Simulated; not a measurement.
## SnS2/MgBr2: band offsets and transmission through a thin layer

Wanted: offsets, T(E) and decay with thickness for SnS2/MgBr2. The lead is SnS2 1T layers and the layer set into it MgBr2 1T layers, on a common net of side 3.83 Å (+4.1 % and +0.0 % against typed lattice constants near PBE's). Layer spacings come from each crystal relaxed along the normal on that net, and the joins take the mean spacing. The first steps treat the bulk crystals alone.

Main program and level: unnamed code; PBE+D3(BJ) DFT, plane waves, PAW files, in the first sound run; inputs show where later runs differ.

This is a report of a sequence of runs, with most program output left out.

The structure was built from a prototype and need not be the compound's stable phase.

### Step 1. The starting structure

Symmetry: P-3m1, No. 164, trigonal system. Conventional cell: a = 3.830 Å, b = 3.830 Å, c = 6.260 Å, α = 90.00°, β = 90.00°, γ = 120.00°. Nearest to Br lie 3 Mg at 2.67 Å. Mg has 6 Br at 2.67 Å nearest. Farther neighbours and most contacts between anions are not listed.

### Step 2. Relaxing along the normal, strain 0, crystal MgBr2 1T layers

The crystal is held to the common net and relaxed along the normal.

input.yaml

```yaml
crystal:
  lattice:
    - [3.83, 0.0, 0.0]
    - [-1.915, 3.3168772965, 0.0]
    - [0.0, 0.0, 6.26]
  atoms:
    - { symbol: Br, position: [0.3333333333, 0.6666666667, 0.0] }
    - { symbol: Mg, position: [0.0, 0.0, 0.2396166134] }
    - { symbol: Br, position: [0.6666666667, 0.3333333333, 0.4792332268] }
kpoints:
  mp_grid: { grid: [8, 8, 4] }
scf:
  occupations: { method: fixed }
  max_iter: 120
hamiltonian:
  xc: pbe
  dispersion: d3bj
output: {}
relax:
  f_tol: 0.01
  max_steps: 40
  cell: { fix: [a, b, angles] }
```

Command:

```console
dft run input.yaml --threads 4 --pin off --max-ram 10240MiB --backend cpu --events-out ev --progress --plain --runs-dir out
```

Run time: 0.92 s. Hardware: 4 threads of AMD EPYC 9R45, shared host; peak memory 0.43 GiB; 3 s of CPU time.

Step by step:

| step | energy less that of the first step (eV) | largest force component (eV/Å) | pressure (GPa) | volume (Å³) |
| --- | --- | --- | --- | --- |
| 1 | 0.0000 | 0.0480 | 0.04 | 79.52 |
| 2 | 0.0002 | 0.0591 | -0.30 | 79.49 |
| 3 | -0.0003 | 0.0001 | -0.12 | 79.57 |
| 4* | -0.0004 | 0.0001 | -0.12 | 79.57 |

Relaxation steps marked * repeat the geometry before them on a plane-wave basis chosen anew for their cell, so energy and pressure can jump there. Relaxation step 2 was tried and not accepted.

Forces are held to the 12 operations that the run works with; a distortion that breaks them can't arise in this run.

| conventional cell, symmetrised | before | after | change |
| --- | --- | --- | --- |
| a (Å) | 3.830 | 3.830 | +0.0 % |
| b (Å) | 3.830 | 3.830 | +0.0 % |
| c (Å) | 6.260 | 6.264 | +0.1 % |
| volume (Å³/atom) | 26.51 | 26.52 | +0.1 % |

Final coordinates:

```xyz
3
Lattice="3.8300 0.0000 0.0000 -1.9150 3.3169 0.0000 0.0000 0.0000 6.2637" Properties=species:S:1:pos:R:3 pbc="T T T"
Br    0.0000    2.2113   -0.0065
Mg    0.0000    0.0000    1.5009
Br    1.9150    1.1056    3.0083
```

Numbers from this step:

```yaml
free_energy: -7495.4283 eV
fermi_energy: 2.771 eV
pressure: -0.1201 GPa
```

### Step 3. The bulk crystal and its band edges, strain 0, crystal MgBr2 1T layers

This step: PBE DFT, plane waves, PAW files.

The band edges of this cell are searched, off the mesh as well.

input.yaml

```yaml
crystal:
  lattice:
    - [3.83, 0.0, 0.0]
    - [-1.915, 3.3168772965, 0.0]
    - [0.0, 0.0, 6.2637084095]
  atoms:
    - { symbol: Br, position: [0.3333333333, 0.6666666667, -0.0010351976] }
    - { symbol: Mg, position: [0.0, 0.0, 0.2396166134] }
    - { symbol: Br, position: [0.6666666667, 0.3333333333, 0.4802684244] }
kpoints:
  mp_grid: { grid: [8, 8, 4] }
  band_path: { path: [VBM, CBM], npoints: 24 }
scf:
  occupations: { method: fixed }
  max_iter: 120
hamiltonian:
  xc: pbe
output:
  eigenvalues: true
checkpoint:
  write: MgBr2.run
  compress: false
  write_wavefunctions: false
```

Elapsed: 0.63 s, on 4 threads; peak memory 0.4 GiB.

This step gave:

```yaml
free_energy: -7494.6457 eV
gap_on_the_k_mesh: 4.334 eV
gap_on_path: 4.334 eV, by band count; negative where bands overlap
edge_places_on_path: 0, 0 1/A along the path
```

Levels at VBM (eV): -3.45, -0.58, -0.58, -0.17, -0.17, 0.00, 4.33, 5.92.

The searched edges give 4.33 eV, as on the mesh.

### Step 4. Relaxing along the normal, strain 0.0408, crystal SnS2 1T layers

This step: PBE+D3(BJ) DFT, plane waves, PAW files.

System of this step: SnS2. It takes space group P-3m1 (No. 164, trigonal). Conventional cell: a = 3.830 Å, b = 3.830 Å, c = 5.900 Å, α = 90.00°, β = 90.00°, γ = 120.00°. Nearest to S lie 3 Sn at 2.66 Å. Nearest to Sn lie 6 S at 2.66 Å. Farther neighbours and most contacts between anions are not listed.

input.yaml

```yaml
crystal:
  lattice:
    - [3.83, 0.0, 0.0]
    - [-1.915, 3.3168772965, 0.0]
    - [0.0, 0.0, 5.9]
  atoms:
    - { symbol: S, position: [0.3333333333, 0.6666666667, 0.0] }
    - { symbol: Sn, position: [0.0, 0.0, 0.2508474576] }
    - { symbol: S, position: [0.6666666667, 0.3333333333, 0.5016949153] }
kpoints:
  mp_grid: { grid: [8, 8, 4] }
scf:
  occupations: { method: fixed }
  max_iter: 120
hamiltonian:
  xc: pbe
  dispersion: d3bj
output: {}
relax:
  f_tol: 0.01
  max_steps: 40
  cell: { fix: [a, b, angles] }
```

The job ended after 1.9 s (4 threads; peak memory 0.46 GiB).

Step by step:

| step | energy less that of the first step (eV) | largest force component (eV/Å) | pressure (GPa) | volume (Å³) |
| --- | --- | --- | --- | --- |
| 1 | 0.0000 | 0.4491 | -5.77 | 74.95 |
| 2 | 0.0363 | 0.8168 | -0.75 | 73.01 |
| 3 | -0.0290 | 0.0675 | -4.34 | 73.99 |
| 4 | -0.0385 | 0.0374 | -3.74 | 72.16 |
| 5 | -0.0421 | 0.0477 | -3.26 | 69.90 |
| 6 | -0.0424 | 0.0120 | -3.51 | 70.38 |
| 7 | -0.0425 | 0.0026 | -3.54 | 70.30 |
| 8* | -0.0417 | 0.0023 | -3.54 | 70.30 |

Relaxation steps marked * repeat the geometry before them on a plane-wave basis chosen anew for their cell, so energy and pressure can jump there. Relaxation step 2 was tried and not accepted.

Forces are held to the 12 operations that the run works with; a distortion that breaks them can't arise in this run.

| conventional cell, symmetrised | before | after | change |
| --- | --- | --- | --- |
| a (Å) | 3.830 | 3.830 | +0.0 % |
| b (Å) | 3.830 | 3.830 | +0.0 % |
| c (Å) | 5.900 | 5.534 | -6.2 % |
| volume (Å³/atom) | 24.98 | 23.43 | -6.2 % |

The atoms that moved most (Å, as changes of fractional coordinates times the final cell):

| atom | dx | dy | dz | length |
| --- | --- | --- | --- | --- |
| S3 | 0.000 | 0.000 | 0.033 | 0.033 |
| S1 | 0.000 | 0.000 | -0.033 | 0.033 |

The relaxed structure:

```xyz
3
Lattice="3.8300 0.0000 0.0000 -1.9150 3.3169 0.0000 0.0000 0.0000 5.5342" Properties=species:S:1:pos:R:3 pbc="T T T"
S     0.0000    2.2113   -0.0326
Sn    0.0000    0.0000    1.3882
S     1.9150    1.1056    2.8091
```

This step gave:

* free energy: -7830.2951 eV
* Fermi energy: 6.662 eV
* pressure: -3.545 GPa

The relaxation ends with a largest force component of 0.0023 eV/Å.

### Step 5. The bulk crystal and its band edges, strain 0.0408, crystal SnS2 1T layers

This step: PBE DFT, plane waves, PAW files.

The band edges of the next crystal.

input.yaml

```yaml
crystal:
  lattice:
    - [3.83, 0.0, 0.0]
    - [-1.915, 3.3168772965, 0.0]
    - [0.0, 0.0, 5.5342266552]
  atoms:
    - { symbol: S, position: [0.3333333333, 0.6666666667, -0.0058911116] }
    - { symbol: Sn, position: [0.0, 0.0, 0.2508474576] }
    - { symbol: S, position: [0.6666666667, 0.3333333333, 0.5075860269] }
kpoints:
  mp_grid: { grid: [8, 8, 4] }
  band_path: { path: [VBM, CBM], npoints: 24 }
scf:
  occupations: { method: fixed }
  max_iter: 120
hamiltonian:
  xc: pbe
output:
  eigenvalues: true
checkpoint:
  write: SnS2.run
  compress: false
  write_wavefunctions: false
```

Run time: 0.73 s. Hardware: 4 threads; peak memory 0.41 GiB.

Numbers from this step:

```yaml
free_energy: -7829.3470 eV
gap_on_the_k_mesh: 0.5721 eV
gap_on_path: 0.5721 eV, by band count; negative where bands overlap
```

Levels at VBM (eV): -5.85, -1.40, -1.40, -1.24, -1.24, 0.00, 0.57, 2.60, 4.50, 4.50.

The searched edges give 0.572 eV, as on the mesh.

### Step 6. T(E) of the stack, stack SnS2 12 / MgBr2 3, barrier thickness 5.99 Å

This step: PBE DFT, plane waves, PAW files; ballistic transmission by layer matching, the first crystal as both leads.

System of this step: SnS2 (12) / MgBr2 (3). The cell holds 15 atoms: 8 S, 4 Sn, 2 Br and 1 Mg. Its edges and angles: a = 3.830 Å, b = 3.830 Å, c = 28.401 Å, α = 90.0°, β = 90.0°, γ = 120.0°. Regions: 0: SnS2, 12 atoms (8 S and 4 Sn); 1: MgBr2, 3 atoms (2 Br and 1 Mg). The structure's axis is c.

The layer is set into the first crystal, whose middle serves as both leads. T(E) is solved over a window about the lead's gap, at the wavevectors (0, 0).

input.yaml

```yaml
crystal:
  lattice:
    - [3.83, 0.0, 0.0]
    - [-1.915, 3.3168772965, 0.0]
    - [0.0, 0.0, 28.4006150303]
  atoms:
    - { symbol: S, position: [0.3333333333, 0.6666666667, 0.0] }
    - { symbol: Sn, position: [0.0, 0.0, 0.0500288262] }
    - { symbol: S, position: [0.6666666667, 0.3333333333, 0.1000576524] }
    - { symbol: S, position: [0.3333333333, 0.6666666667, 0.1948629158] }
    - { symbol: Sn, position: [0.0, 0.0, 0.244891742] }
    - { symbol: S, position: [0.6666666667, 0.3333333333, 0.2949205682] }
    - { symbol: S, position: [0.3333333333, 0.6666666667, 0.3897258316] }
    - { symbol: Sn, position: [0.0, 0.0, 0.4397546578] }
    - { symbol: S, position: [0.6666666667, 0.3333333333, 0.489783484] }
    - { symbol: S, position: [0.3333333333, 0.6666666667, 0.5845887474] }
    - { symbol: Sn, position: [0.0, 0.0, 0.6346175736] }
    - { symbol: S, position: [0.6666666667, 0.3333333333, 0.6846463998] }
    - { symbol: Br, position: [0.3333333333, 0.6666666667, 0.7892478432] }
    - { symbol: Mg, position: [0.0, 0.0, 0.8423231999] }
    - { symbol: Br, position: [0.6666666667, 0.3333333333, 0.8953985566] }
kpoints:
  mp_grid: { grid: [8, 8, 1] }
scf:
  occupations: { method: fermi_dirac, width: 0.02585 }
  max_iter: 120
hamiltonian:
  xc: pbe
output:
  eigenvalues: true
  transmission:
    leads: [[4, 7]]
    kpoints: [[0.0, 0.0]]
    e_range: [-1.79, 2.31]
    de: 0.05
  write_potential: true
  write_density: true
  volumetric_format: npy
```

It took 2.9 s on 4 threads; peak memory 1.1 GiB; 11 s of CPU time.

Numbers from this step:

| Quantity | Value |
| --- | --- |
| free energy | -38812.0133 eV |
| Fermi energy | 6.353 eV |
| potential step in the lower lead | 54.1 meV |
| slowest decay in the lead, at its filling level | 0.0598 Å⁻¹ |

One spin. Transmission, mean over the listed wavevectors against energy, zero at the Fermi level:

| energy (eV) | transmission, mean over the listed wavevectors |
| --- | --- |
| -1.740 | 1.90 |
| -1.590 | 0.388 |
| -1.390 | 0.377 |
| -1.190 | 0.330 |
| -0.990 | 0.295 |
| -0.790 | 0.255 |
| -0.590 | 0.203 |
| -0.390 | 0.109 |
| -0.190 | 0 |
| 0.010 | 0 |
| 0.210 | 0 |
| 0.410 | 0.0925 |
| 0.610 | 0.105 |
| 0.810 | 0.0913 |
| 1.010 | 0.0718 |
| 1.210 | 0.0500 |
| 1.410 | 0.0262 |
| 1.610 | 0 |
| 1.810 | 0 |
| 2.010 | 0 |
| 2.210 | 0 |

Lower lead, k parallel (0, 0); values up to 1.5 1/Å, a degenerate pair printed once or twice; energies at which all values exceed this have no row. The Im kz of the slowest decaying states by energy, zero at the Fermi level:

| energy (eV) | decay 1 (Å⁻¹) | decay 2 (Å⁻¹) | decay 3 (Å⁻¹) | decay 4 (Å⁻¹) |
| --- | --- | --- | --- | --- |
| -1.590 | 0.110 | 1.00 | 1.06 | 1.46 |
| -1.390 | 1.02 | 1.04 | 1.44 | - |
| -1.190 | 0.260 | 1.02 | 1.03 | 1.41 |
| -0.990 | 0.406 | 0.992 | 1.03 | 1.38 |
| -0.790 | 0.484 | 0.967 | 1.03 | 1.35 |
| -0.590 | 0.534 | 0.942 | 1.03 | 1.32 |
| -0.390 | 0.569 | 0.917 | 1.03 | 1.29 |
| -0.190 | 0.0451 | 0.593 | 0.890 | 1.03 |
| 0.010 | 0.0597 | 0.610 | 0.863 | 1.02 |
| 0.210 | 0.0401 | 0.621 | 0.835 | 1.02 |
| 0.410 | 0.628 | 0.805 | 1.01 | 1.18 |
| 0.610 | 0.630 | 0.774 | 1.00 | 1.15 |
| 0.810 | 0.630 | 0.741 | 0.993 | 1.12 |
| 1.010 | 0.626 | 0.706 | 0.984 | 1.09 |
| 1.210 | 0.620 | 0.667 | 0.974 | 1.06 |
| 1.410 | 0.611 | 0.624 | 0.963 | 1.03 |
| 1.610 | 0.0243 | 0.575 | 0.599 | 0.952 |
| 1.810 | 0.174 | 0.515 | 0.585 | 0.941 |
| 2.010 | 0.233 | 0.434 | 0.568 | 0.928 |
| 2.210 | 0.262 | 0.288 | 0.548 | 0.916 |

Lower lead, k parallel (0, 0). Table of Re kz of states that move upwards by energy, zero at the Fermi level:

| energy (eV) | channel 1 (Å⁻¹) | channel 2 = channel 3 (Å⁻¹) |
| --- | --- | --- |
| -1.79 | -0.347 | -0.303 |
| -1.69 | -0.326 | - |
| -1.59 | -0.305 | - |
| -1.44 | -0.274 | 0.206 |
| -1.34 | -0.254 | 0.380 |
| -1.24 | -0.234 | - |
| -1.14 | -0.215 | - |
| -0.99 | -0.185 | - |
| -0.89 | -0.165 | - |
| -0.79 | -0.144 | - |
| -0.69 | -0.123 | - |
| -0.59 | -0.102 | - |
| -0.44 | -0.0656 | - |
| -0.34 | -0.0348 | - |
| -0.24 | - | - |
| -0.14 | - | - |
| -0.04 | - | - |
| 0.01 | - | - |
| 0.11 | - | - |
| 0.21 | - | - |
| 0.31 | 0.0287 | - |
| 0.41 | 0.0659 | - |
| 0.56 | 0.109 | - |
| 0.66 | 0.136 | - |
| 0.76 | 0.164 | - |
| 0.86 | 0.192 | - |
| 0.96 | 0.222 | - |
| 1.11 | 0.269 | - |
| 1.21 | 0.303 | - |
| 1.31 | 0.342 | - |
| 1.41 | 0.386 | - |
| 1.51 | 0.442 | - |
| 1.66 | - | - |
| 1.76 | - | - |
| 1.86 | - | - |
| 1.96 | - | - |
| 2.11 | - | - |
| 2.21 | - | - |
| 2.31 | 0.0377 | - |

At the listed wavevectors the lead's channels close after -0.34 eV and open again at +0.31 eV (grid energies). At +0.51 eV, 0.2 eV over the upper of these grid energies, the mean transmission is 0.11, and at -0.54 eV it is 0.19. In the worse lead the potential repeats within 54 meV, which the program flags as too much for a lead, so the lead is short or a field runs through it.

### Step 7. T(E) of the stack, stack SnS2 12 / MgBr2 6, barrier thickness 12.25 Å

System of this step: SnS2 (12) / MgBr2 (6). The cell holds 18 atoms: 8 S, 4 Sn, 4 Br and 2 Mg. Cell: a = 3.830 Å, b = 3.830 Å, c = 34.664 Å, α = 90.0°, β = 90.0°, γ = 120.0°. Regions: 0: SnS2, 12 atoms (8 S and 4 Sn); 1: MgBr2, 6 atoms (4 Br and 2 Mg). The structure's axis is c.

A thicker layer on the same net, with the same lead.

input.yaml

```yaml
crystal:
  lattice:
    - [3.83, 0.0, 0.0]
    - [-1.915, 3.3168772965, 0.0]
    - [0.0, 0.0, 34.6643234398]
  atoms:
    - { symbol: S, position: [0.3333333333, 0.6666666667, 0.0] }
    - { symbol: Sn, position: [0.0, 0.0, 0.0409888119] }
    - { symbol: S, position: [0.6666666667, 0.3333333333, 0.0819776238] }
    - { symbol: S, position: [0.3333333333, 0.6666666667, 0.1596519449] }
    - { symbol: Sn, position: [0.0, 0.0, 0.2006407568] }
    - { symbol: S, position: [0.6666666667, 0.3333333333, 0.2416295687] }
    - { symbol: S, position: [0.3333333333, 0.6666666667, 0.3193038898] }
    - { symbol: Sn, position: [0.0, 0.0, 0.3602927017] }
    - { symbol: S, position: [0.6666666667, 0.3333333333, 0.4012815136] }
    - { symbol: S, position: [0.3333333333, 0.6666666667, 0.4789558346] }
    - { symbol: Sn, position: [0.0, 0.0, 0.5199446466] }
    - { symbol: S, position: [0.6666666667, 0.3333333333, 0.5609334585] }
    - { symbol: Br, position: [0.3333333333, 0.6666666667, 0.6466338279] }
    - { symbol: Mg, position: [0.0, 0.0, 0.6901186741] }
    - { symbol: Br, position: [0.6666666667, 0.3333333333, 0.7336035203] }
    - { symbol: Br, position: [0.3333333333, 0.6666666667, 0.8273299382] }
    - { symbol: Mg, position: [0.0, 0.0, 0.8708147843] }
    - { symbol: Br, position: [0.6666666667, 0.3333333333, 0.9142996305] }
kpoints:
  mp_grid: { grid: [8, 8, 1] }
scf:
  occupations: { method: fermi_dirac, width: 0.02585 }
  max_iter: 120
hamiltonian:
  xc: pbe
output:
  eigenvalues: true
  dos: { projected: true, e_range: [-5, 7], de: 0.05 }
  transmission:
    leads: [[4, 7]]
    kpoints: [[0.0, 0.0]]
    e_range: [-1.79, 2.31]
    de: 0.05
  write_potential: true
  write_density: true
  volumetric_format: npy
  elf: true
checkpoint:
  write: b6.run
  compress: false
  write_wavefunctions: false
```

Run time: 4.1 s. Hardware: 4 threads; peak memory 1.4 GiB.

Numbers from this step:

```yaml
free_energy: -46306.6593 eV
fermi_energy: 5.974 eV
```

One spin. Transmission, mean over the listed wavevectors against energy, zero at the Fermi level:

| energy (eV) | transmission, mean over the listed wavevectors |
| --- | --- |
| -1.79 | 0.458 |
| -1.74 | 1.08 |
| -1.69 | 0.280 |
| -1.59 | 0.191 |
| -1.44 | 0.114 |
| -1.34 | 0.0836 |
| -1.24 | 0.0626 |
| -1.14 | 0.0477 |
| -0.99 | 0.0326 |
| -0.89 | 0.0256 |
| -0.79 | 0.0201 |
| -0.69 | 0.0157 |
| -0.59 | 0.0119 |
| -0.44 | 0.00664 |
| -0.34 | 0.00245 |
| -0.24 | 0 |
| -0.14 | 0 |
| -0.04 | 0 |
| 0.01 | 0 |
| 0.11 | 0 |
| 0.21 | 0 |
| 0.31 | 0.00120 |
| 0.41 | 0.00278 |
| 0.56 | 0.00313 |
| 0.66 | 0.00299 |
| 0.76 | 0.00277 |
| 0.86 | 0.00251 |
| 0.96 | 0.00223 |
| 1.11 | 0.00180 |
| 1.21 | 0.00150 |
| 1.31 | 0.00118 |
| 1.41 | 8.3e-4 |
| 1.51 | 4.3e-4 |
| 1.66 | 0 |
| 1.76 | 0 |
| 1.86 | 0 |
| 1.96 | 0 |
| 2.11 | 0 |
| 2.21 | 0 |
| 2.31 | 4.2e-4 |

Projected DOS an atom over height of the atomic layer and energy from the Fermi level. Layers: Sn S S Sn S S Sn S S Sn S Br Mg Br Br Mg Br S; projections on atoms miss part of the total, and the computed bands can run out at the top of the range; a column is the mean of 2 neighbouring layers, the last of those left over.

Ten even steps from '0' (0.00 states/eV) to '9' (1.85 states/eV), each cell a mean:
```
331331441
341431111
210120000
000000000
000000000
000000000
000000000
443442002
222221001
000000000
000000000
000000000
236322002
637366006
348436226
224229999
324238558
335337447
334335225
233324224
223225445
323234444
```
Columns: height of the atomic layer (Å) from 2.13 to 33.2 (not evenly spaced); rows upwards: energy from the Fermi level (eV) from -4.97 to 4.62.

ELF in the ca plane at fractional y = 0.000, with atoms of Sn and Mg within 0.2 Å of it. It is the smooth field of the valence electrons, not physical close to the nuclei.

Values, 6 rows by 16 columns, each cell a mean:
```
0.24 0.09 0.24 0.07 0.02 0.15 0.18 0.15 0.18 0.02 0.05 0.23 0.10 0.23 0.10 0.01
0.41 0.25 0.40 0.31 0.09 0.43 0.31 0.28 0.44 0.13 0.24 0.43 0.25 0.38 0.35 0.07
0.59 0.19 0.57 0.55 0.19 0.67 0.38 0.30 0.67 0.28 0.45 0.62 0.20 0.52 0.61 0.15
0.56 0.21 0.54 0.51 0.17 0.64 0.37 0.30 0.64 0.25 0.41 0.60 0.22 0.50 0.56 0.13
0.33 0.23 0.33 0.21 0.06 0.31 0.27 0.25 0.33 0.09 0.16 0.34 0.23 0.31 0.24 0.05
0.22 0.04 0.22 0.06 0.01 0.13 0.15 0.11 0.17 0.02 0.04 0.22 0.05 0.21 0.08 0.01
```
Columns run along c (16.0 Å, from fractional 0.00 to 0.46 of the cell), rows up along a (3.8 Å). Atoms in or near the plane, at fractional coordinates: Sn at (0.04, 0.00), Sn at (0.20, 0.00), Sn at (0.36, 0.00).

Electrostatic potential energy in the ca plane at fractional y = 0.000, with atoms of Sn and Mg within 0.2 Å of it. With pseudopotentials it is smooth inside the atoms' cores, unlike the true potential.

Ten even steps from '0' (-36 eV) to '9' (11 eV), each cell a mean:
```
99998669984799999999985000589999999999861003
99998755656899999999987535789999999999876346
99999876678999999999998878899999999999988788
99999988889899999999899999998999999998899999
99988899999889999998889999988899999988899999
99998899999889999998889999988899999998899999
99999888788999999999999888999999999999998888
99999865557899999999988767889999999999987667
99998658865899999999986202689999999999873015
99998579995799999999984000489999999999860002
```
Columns run along c (16.0 Å, from fractional 0.44 to 0.90 of the cell; values clipped at the 3rd and 97th percentile), rows up along a (3.8 Å). Atoms in or near the plane, at fractional coordinates: Sn at (0.52, 0.00), Mg at (0.69, 0.00), Mg at (0.87, 0.00).

Valence density in the ca plane at fractional y = 0.000, with atoms of Sn and Mg within 0.2 Å of it. It is the smooth field of the valence electrons, not physical close to the nuclei.

Values in units of 1e0 e/Å³, 6 rows by 16 columns, each cell a mean:
```
0.6 5.8 0.7 0.0 0.0 0.1 2.8 4.1 0.1 0.0 0.0 0.4 5.6 1.1 0.1 0.0
0.2 0.5 0.3 0.1 0.0 0.2 0.4 0.4 0.2 0.1 0.1 0.2 0.5 0.3 0.1 0.0
0.3 0.1 0.3 0.2 0.1 0.3 0.2 0.2 0.3 0.1 0.1 0.3 0.1 0.2 0.2 0.1
0.2 0.2 0.2 0.2 0.1 0.2 0.2 0.2 0.2 0.1 0.1 0.3 0.2 0.2 0.2 0.1
0.3 1.1 0.3 0.1 0.0 0.1 0.7 0.8 0.2 0.0 0.1 0.2 1.1 0.4 0.1 0.0
0.7 8.8 0.9 0.0 0.0 0.1 4.2 6.1 0.2 0.0 0.0 0.5 8.5 1.5 0.0 0.0
```
Columns run along c (16.0 Å, from fractional 0.00 to 0.46 of the cell), rows up along a (3.8 Å). Atoms in or near the plane, at fractional coordinates: Sn at (0.04, 0.00), Sn at (0.20, 0.00), Sn at (0.36, 0.00).

At the listed wavevectors the lead's channels close after -0.34 eV and open again at +0.31 eV (grid energies). At +0.51 eV, 0.2 eV over the upper of these grid energies, the mean transmission is 0.0031, and at -0.54 eV it is 0.010. In the worse lead the potential repeats within 54 meV, which the program flags as too much for a lead, so the lead is short or a field runs through it.

(Part 1 of 2 ends here.)

[Logs are printed without paths, hosts, clocks, repeated set-up lines and the standing remarks that a program may print on its own settings, such as how far it seeks lower states.]

[Hosts, paths, dates, database ids (printed as entryN), source tags and the programs' standing remarks are cut or masked in the printed files.]
